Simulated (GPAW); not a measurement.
Some values are withheld and marked by numbers in brackets.

```cif
data_zncd7te8
_symmetry_space_group_name_H-M 'P 1'
_symmetry_Int_Tables_number 1
_cell_length_a 9.0989
_cell_length_b 9.0989
_cell_length_c 9.0989
_cell_angle_alpha 60.000
_cell_angle_beta 60.000
_cell_angle_gamma 60.000
_cell_volume 532.66
loop_
_atom_site_label
_atom_site_type_symbol
_atom_site_fract_x
_atom_site_fract_y
_atom_site_fract_z
_atom_site_occupancy
Zn1 Zn 0.99874 0.00212 0.00107 1
Te2 Te 0.12064 0.11973 0.12090 1
Cd3 Cd 0.00295 0.00173 0.50057 1
Te4 Te 0.12184 0.12080 0.64105 1
Cd5 Cd 0.00178 0.49897 0.00271 1
Te6 Te 0.11991 0.64160 0.12032 1
Cd7 Cd 0.00211 0.49993 0.49898 1
Te8 Te 0.12470 0.62578 0.62666 1
Cd9 Cd 0.50021 0.00010 0.99908 1
Te10 Te 0.63961 0.12053 0.11908 1
Cd11 Cd 0.50133 0.00042 0.49818 1
Te12 Te 0.62649 0.12558 0.62371 1
Cd13 Cd 0.49914 0.49969 0.00068 1
Te14 Te 0.62534 0.62428 0.12546 1
Cd15 Cd 0.49896 0.50066 0.50049 1
Te16 Te 0.62609 0.62452 0.62461 1
_calc_subject 'Te K ELNES/XANES of zinc-blende (ZnTe)₁₋ₓ(CdTe)ₓ at x = 0.875 from DFT'
_calc_method 'X-ray absorption from dipole matrix elements to empty bands, plane-wave PAW LDA (and 2 further levels or steps)'
_calc_program 'GPAW 26.7.0'
_calc_settings_of_one_run 'absorber element Te, edge K, core hole XCH, cutoff 400 eV, 3×3×3 k-mesh, smearing width 0.04 eV, charge keyword -1 e, hole distance 9.099 Å, k mesh spectrum 3×3×3, empty bands 271, broadening Gaussian full width 9.89 eV, core width tabulated 9.89 eV'
_calc_cost '6 runs, 19 min in all on 4 MPI ranks of AMD EPYC 7B13 (Zen 3), shared host (the runs of this entry)'
_calc_absorber_and_edge 'Te K, atom 2 of the ground-state input (counted from 1)'
_calc_surroundings '[1]'
_calc_highest_intensity_below_24_ev '7.0 eV above the zero, height 1.12'
```

Fill in the bracketed values.

[1] surroundings (zinc-blende (ZnTe)1-x(CdTe)x, x = 0.875): 1 Zn at 2.67 Å and 3 Cd at 2.82 Å (distorted tetrahedral). The Te K edge of atom 2, with 1 Zn at 2.67 Å and 3 Cd at 2.82 Å (distorted tetrahedral), has its highest intensity of the first 24 eV at 7.0 eV above the zero, 1.1 times the mean level of the first 20 eV (Gaussian full width 9.89 eV).

[Logs are printed without paths, hosts, clocks, repeated set-up lines and the standing remarks that a program may print on its own settings, such as how far it seeks lower states.]

[Hosts, paths, dates, database ids (printed as entryN), source tags and the programs' standing remarks are cut or masked in the printed files.]

[Lists of maxima count a maximum above −3 eV only where it reaches 4 % of the highest in the window and stands out from its surroundings by 2 % of it (1.5 % where it reaches 55 %); shoulders and weaker maxima are passed over, and of the rest the first, up to two pre-edge ones and the few strongest are named.]
